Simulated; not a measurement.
# CaSe(001) slab, 2 layers: phonon inputs changed

Which inputs matter for the phonons of CaSe(001) slab, 2 layers, and which break the run?

Calculated with an electronic-structure code; DFT PBEsol, scalar-relativistic, plane waves, PAW; PAW set soft_1.

Most raw output is cut from this account.

### Step 1. The structure

The cell holds 4 atoms: 2 Ca and 2 Se. Its edges and angles: a = 4.065 Å, b = 4.065 Å, c = 29.720 Å, α = 90.0°, β = 90.0°, γ = 90.0°. Vacuum lies along c.

### Step 2. Modes at Γ

The cell comes from relaxations at this level that are not shown. The zone centre comes first: it holds the modes that light can see, as far as symmetry allows. The response to a homogeneous field gives the Born charges and the dielectric tensor.

Contents of input.yaml:

```yaml
crystal:
  lattice:
    - [2.8746987859, 2.8746987859, 0.0]
    - [-2.8746987859, 2.8746987859, 0.0]
    - [0.0, 0.0, 29.72001088]
  atoms:
    - { symbol: Ca, position: [0.0, 0.0, 0.222833663] }
    - { symbol: Ca, position: [0.5, 0.5, 0.3141782535] }
    - { symbol: Se, position: [0.5, 0.5, 0.2162261319] }
    - { symbol: Se, position: [0.0, 0.0, 0.3207857846] }
  periodic: [true, true, false]
kpoints:
  mp_grid: { grid: [8, 8, 1] }
hamiltonian:
  xc: pbesol
  pseudopotentials: { kind: paw, paw: { folder: soft_1 }, xc_functional: pbe }
scf:
  occupations: { method: fixed }
output:
  eigenvalues: true
phonons:
  method: dfpt
  dielectric: true
```

Started as:

```console
$ dft run input.yaml --threads 4 --pin off --max-ram 16384MiB --backend cpu --events-out ev --progress --plain --runs-dir out
```

Wall time 2.3 min (4 threads of Arm Neoverse V2, shared host); peak memory 2.1 GiB; 8.5 min of CPU time.

This step gave:

| Quantity | Value |
| --- | --- |
| gap on the k-mesh | 2.235 eV |
| sum-rule residual before enforcement | 9.88e-5 eV/Å² |
| miss of the charge sum rule | 0.002952 e |
| estimated error of the dielectric tensor | 0.005448 |
| estimated error of the Born charges | 0.01858 e |
| point group | 4/mmm |
| area per atom | 4.132 Å² |
| highest optical mode at the zone centre (no LO-TO term) | 209.2 cm⁻¹ |
| lowest optical zone-centre mode | 71.31 cm⁻¹ |
| largest Born charge (third of the trace) | 1.810 e |

Without the LO-TO term. Patterns of degenerate modes are one choice out of their space. The modes at Γ (shares of kinetic energy by element, %):

| mode | frequency (cm⁻¹) | symmetry | Ca % | Se % |
| --- | --- | --- | --- | --- |
| 1 | 0.0 | acoustic | 34 | 66 |
| 2 | 0.0 | acoustic | 34 | 66 |
| 3 | 0.0 | acoustic | 34 | 66 |
| 4 | 71.3 | Eg | 29 | 71 |
| 5 | 71.3 | Eg | 29 | 71 |
| 6 | 110.5 | A1g | 4 | 96 |
| 7 | 169.2 | A1g | 96 | 4 |
| 8 | 201.3 | Eu | 66 | 34 |
| 9 | 201.3 | Eu | 66 | 34 |
| 10 | 205.2 | Eg | 71 | 29 |
| 11 | 205.2 | Eg | 71 | 29 |
| 12 | 209.2 | A2u | 66 | 34 |

Displacements in mode 5 (71.3 cm⁻¹), the largest set to 1:
```
Ca1  0.89  0.00  0.00
Ca2 -0.89  0.00  0.00
Se3  1.00  0.00  0.00
Se4 -1.00  0.00  0.00
```

Displacements in mode 12 (209.2 cm⁻¹), the largest set to 1:
```
Ca1  0.00  0.00  1.00
Ca2  0.00  0.00  1.00
Se3  0.00  0.00 -0.51
Se4  0.00  0.00 -0.51
```

Before it was imposed, the acoustic sum rule was missed by 9.9e-5 eV/Å² and the charge sum rule by 0.0030 e. Small misses are needed for a sound result but don't prove that mesh and cutoff are converged. The lowest optical mode is real, 71.3 cm⁻¹.

### Step 3. The dispersion

Stability and thermal properties need the whole zone. Linear response on a 4×4×1 q mesh gives force constants as far as a supercell of that size would, and the tensors from the zone-centre run are typed in so that the long-range dipole term is interpolated apart.

input.yaml, the sections that differ from step 2:

```yaml
phonons:
  method: dfpt
  qmesh: [4, 4, 1]
  temperatures: { t_max: 1000, t_step: 50 }
  qpath:
    path: [[0.0, 0.0, 0.0], [0.0, 0.5, 0.0], [0.5, 0.5, 0.0], [0.0, 0.0, 0.0]]
    npoints: 10
  isolated: true
  non_analytic_term:
    high_frequency_dielectric_tensor: [[2.041, 0.0, 0.0], [0.0, 2.041, 0.0], [0.0, 0.0, 1.1814]]
    born_effective_charges:
      - { species: Ca, tensor: [[2.5253, 0.0, 0.0], [0.0, 2.5253, 0.0], [0.0, 0.0, 0.3804]] }
      - { species: Ca, tensor: [[2.5253, 0.0, 0.0], [0.0, 2.5253, 0.0], [0.0, 0.0, 0.3804]] }
      - { species: Se, tensor: [[-2.5253, 0.0, 0.0], [0.0, -2.5253, 0.0], [0.0, 0.0, -0.3804]] }
      - { species: Se, tensor: [[-2.5253, 0.0, 0.0], [0.0, -2.5253, 0.0], [0.0, 0.0, -0.3804]] }
    source: "zone-centre run at this cell"
# crystal, kpoints, hamiltonian, scf, output: as in step 2
```

Wall time 14 min (4 threads); peak memory 2.8 GiB.

Numbers from this step:

```yaml
sum_rule_residual_before_enforcement: 2.76e-5 eV/Å²
lowest_frequency_on_the_path: 0 cm⁻¹
highest_frequency_on_the_path_or_at_a_solved_wavevector: 268.7 cm⁻¹
mean_frequency: 148.3 cm⁻¹
lowest_mode_on_the_q_mesh_acoustic_modes_at_gamma_apart: 34.78 cm⁻¹
zero_point_energy_per_atom: 27.62 meV
heat_capacity_at_300_k: 23.74 J/(mol atoms K)
vibrational_entropy_at_300_k: 36.74 J/(mol atoms K)
```

Frequencies (cm⁻¹) solved at each irreducible wavevector; negative means imaginary. Frequencies by wavevector, by row:

| q in reciprocal lattice units | star | mode 1 | mode 2 | mode 3 | mode 4 | mode 10 | mode 11 | mode 12 |
| --- | --- | --- | --- | --- | --- | --- | --- | --- |
| 0 0 0 | 1 | 0 | 0 | 0 | 71.3 | 205.2 | 205.2 | 209.2 |
| 0 0.25 0 | 4 | 34.8 | 75.8 | 95.8 | 99.8 | 191.6 | 244.3 | 267.8 |
| 0 -0.5 0 | 2 | 74.2 | 74.2 | 127.9 | 127.9 | 168.8 | 256.2 | 256.2 |
| 0.25 0.25 0 | 4 | 45 | 71.2 | 91.8 | 103.5 | 212.1 | 218.9 | 228.4 |
| 0.25 -0.5 0 | 4 | 69.4 | 69.4 | 115.8 | 115.8 | 199.6 | 226.7 | 226.7 |
| -0.5 -0.5 0 | 1 | 65.5 | 65.5 | 94 | 94 | 211 | 217 | 217 |

Symmetry leaves 6 wavevectors to solve. The lowest mode among them, the acoustic zeros apart, lies at q = (0, 0.25, 0) and is real, 34.8 cm⁻¹.

### Step 4. Test: a larger cell

The change under test: a larger cell. A larger cell should soften most modes. Against the base run the input also has a 2×2×1 q mesh, its own field response in place of the typed tensors and a cap on SCF iterations.

input.yaml, the sections that differ from step 3:

```yaml
crystal:
  lattice:
    - [3.047180713, 3.047180713, 0.0]
    - [-3.047180713, 3.047180713, 0.0]
    - [0.0, 0.0, 31.5032115328]
  atoms:
    - { symbol: Ca, position: [0.0, 0.0, 0.222833663] }
    - { symbol: Ca, position: [0.5, 0.5, 0.3141782535] }
    - { symbol: Se, position: [0.5, 0.5, 0.2162261319] }
    - { symbol: Se, position: [0.0, 0.0, 0.3207857846] }
  periodic: [true, true, false]
scf:
  occupations: { method: fixed }
  max_iter: 90
phonons:
  method: dfpt
  dielectric: true
  qmesh: [2, 2, 1]
  temperatures: { t_max: 1000, t_step: 50 }
  qpath:
    path: [[0.0, 0.0, 0.0], [0.0, 0.5, 0.0], [0.5, 0.5, 0.0], [0.0, 0.0, 0.0]]
    npoints: 10
  isolated: true
# kpoints, hamiltonian, output: as in step 3
```

Wall time 5.2 min (4 threads); peak memory 2.4 GiB.

The run finished. A setting was moved off its sound value on purpose, so it serves as a test and not as the result.

The fault put into the input: a cell 6 % too long on each side.

### Step 5. Test: first element's mass doubled

The change under test: first element's mass doubled. Force constants stay, and frequencies scale with the masses. Against the base run the input also has a 2×2×1 q mesh and no typed dielectric and Born tensors.

input.yaml, the sections that differ from step 4:

```yaml
crystal:
  lattice:
    - [2.8746987859, 2.8746987859, 0.0]
    - [-2.8746987859, 2.8746987859, 0.0]
    - [0.0, 0.0, 29.72001088]
  atoms:
    - { symbol: Ca, position: [0.0, 0.0, 0.222833663] }
    - { symbol: Ca, position: [0.5, 0.5, 0.3141782535] }
    - { symbol: Se, position: [0.5, 0.5, 0.2162261319] }
    - { symbol: Se, position: [0.0, 0.0, 0.3207857846] }
  periodic: [true, true, false]
scf:
  occupations: { method: fixed }
phonons:
  method: dfpt
  qmesh: [2, 2, 1]
  temperatures: { t_max: 1000, t_step: 50 }
  qpath:
    path: [[0.0, 0.0, 0.0], [0.0, 0.5, 0.0], [0.5, 0.5, 0.0], [0.0, 0.0, 0.0]]
    npoints: 10
  masses: [{ species: Ca, mass: 80.156 }]
# kpoints, hamiltonian, output: as in step 4
```

The job ended after 4.3 min (4 threads; peak memory 2 GiB).

This step gave:

```
sum-rule residual before enforcement                    : 3.43e-5 eV/Å²
lowest frequency on the path                            : -3.496 cm⁻¹
highest frequency on the path or at a solved wavevector : 188 cm⁻¹
mean frequency                                          : 122.4 cm⁻¹
highest optical mode at the zone centre (no LO-TO term) : 171.0 cm⁻¹
lowest optical zone-centre mode                         : 62.3 cm⁻¹
lowest mode on the q mesh (acoustic modes at Γ apart)   : 59.12 cm⁻¹
zero-point energy per atom                              : 22.72 meV
heat capacity at 300 K                                  : 24.10 J/(mol atoms K)
vibrational entropy at 300 K                            : 40.77 J/(mol atoms K)
```

Frequencies (cm⁻¹) solved at each irreducible wavevector; negative means imaginary. Frequencies by wavevector, by row:

| q in reciprocal lattice units | star | mode 1 | mode 2 | mode 3 | mode 4 | mode 10 | mode 11 | mode 12 |
| --- | --- | --- | --- | --- | --- | --- | --- | --- |
| 0 0 0 | 1 | 0 | 0 | 0 | 62.3 | 166.1 | 166.1 | 171 |
| 0 -0.5 0 | 2 | 67 | 67 | 117.4 | 117.4 | 160.2 | 185.2 | 185.2 |
| -0.5 -0.5 0 | 1 | 59.1 | 59.1 | 81 | 81 | 173.2 | 176 | 176 |

With first element's mass doubled the lowest optical mode at Γ goes from 71.3 to 62.3 cm⁻¹ and the highest from 209.2 to 171.0 cm⁻¹.

### Step 6. Results

| Item | Value |
| --- | --- |
| highest optical mode at the zone centre (no LO-TO term), base | 209 cm⁻¹ |
| lowest optical zone-centre mode, base | 71.3 cm⁻¹ |
| highest optical mode at the zone centre (no LO-TO term), first element's mass doubled | 171 cm⁻¹ |
| lowest optical zone-centre mode, first element's mass doubled | 62.3 cm⁻¹ |

**Reading.** With a larger cell the modes at Γ move by up to 80.2 cm⁻¹, and the result is not to be trusted. With first element's mass doubled the lowest optical mode at Γ goes from 71.3 to 62.3 cm⁻¹ and the highest from 209.2 to 171.0 cm⁻¹. In a sheet or slab the interpolated bending branch near Γ is rough, since the rotational sum rule isn't imposed. Dielectric tensors refer to the cell with its vacuum. The PAW files were made for PBE and serve the other functionals too. The starting cell was built on a prototype and not taken from a measurement. These are harmonic frequencies at zero temperature: anharmonic shifts, linewidths and thermal expansion are left out.

[Logs are printed without paths, hosts, clocks, repeated set-up lines and the standing remarks that a program may print on its own settings, such as how far it seeks lower states.]

[Hosts, paths, dates, database ids (printed as entryN), source tags and the programs' standing remarks are cut or masked in the printed files.]
